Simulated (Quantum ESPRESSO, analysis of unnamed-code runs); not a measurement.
Records of electronic-structure calculations.

### AlN (P6_3mc):Mg_Al-H (0), modes by finite differences (Quantum ESPRESSO)

The cell holds 73 atoms: 35 Al, 36 N, 1 Mg and 1 H. Its edges and angles: a = 9.278 Å, b = 9.278 Å, c = 9.905 Å, α = 90.0°, β = 90.0°, γ = 120.0°. It derives from AlN. Nearest the centre at fractional (0.222, 0.444, 0.440): N12 at 0.27 Å, H73 at 1.31 Å, Mg34 at 1.85 Å, Al2 at 1.99 Å, Al10 at 2.00 Å, Al9 at 2.03 Å, N3 at 3.06 Å, N11 at 3.06 Å.

| Item | Value |
| --- | --- |
| method | Quantum ESPRESSO plane-wave DFT, LDA, GBRV 1.5 LDA potentials; relaxation of all atoms of a defect supercell at fixed charge in a uniform background (and 2 further levels or steps) |
| program | Quantum ESPRESSO 7.5 and analysis of the unnamed code runs 0.2.0 |
| settings of one run | cutoff 612.256 eV, 156 bands, valence N: 5.0, H: 1.0, Mg: 10.0, Al: 3.0 e, potential kinds N: us, H: us, Mg: us, Al: us, LDA form PZ81 |
| cost | 43 runs, 26 min in all on 4 MPI ranks of Arm Neoverse V1, shared host (the runs of this entry) |
| notes | The program’s warnings: negative rho. Limits: harmonic modes at zero temperature, one cell at the zone centre, and LDA’s own bond lengths, which move frequencies by a few per cent; hydrogen in a bridge or a short hydrogen bond is strongly anharmonic, and modes on the outer displaced atoms depend on the cut. |
| atoms displaced | 7 |
| highest modes | 3167, 992, 967, 731 cm⁻¹ |
| highest mode lies on | H73, share 0.94 |

The highest mode lies at 3167 cm⁻¹, with a share of 0.94 on H73. In the relaxed cell the nearest neighbours of H73 are N12 at 1.05 Å, Al10 at 1.99 Å and Al2 at 1.99 Å.

[Hosts, paths, dates, database ids (printed as entryN), source tags and the programs' standing remarks are cut or masked in the printed files.]
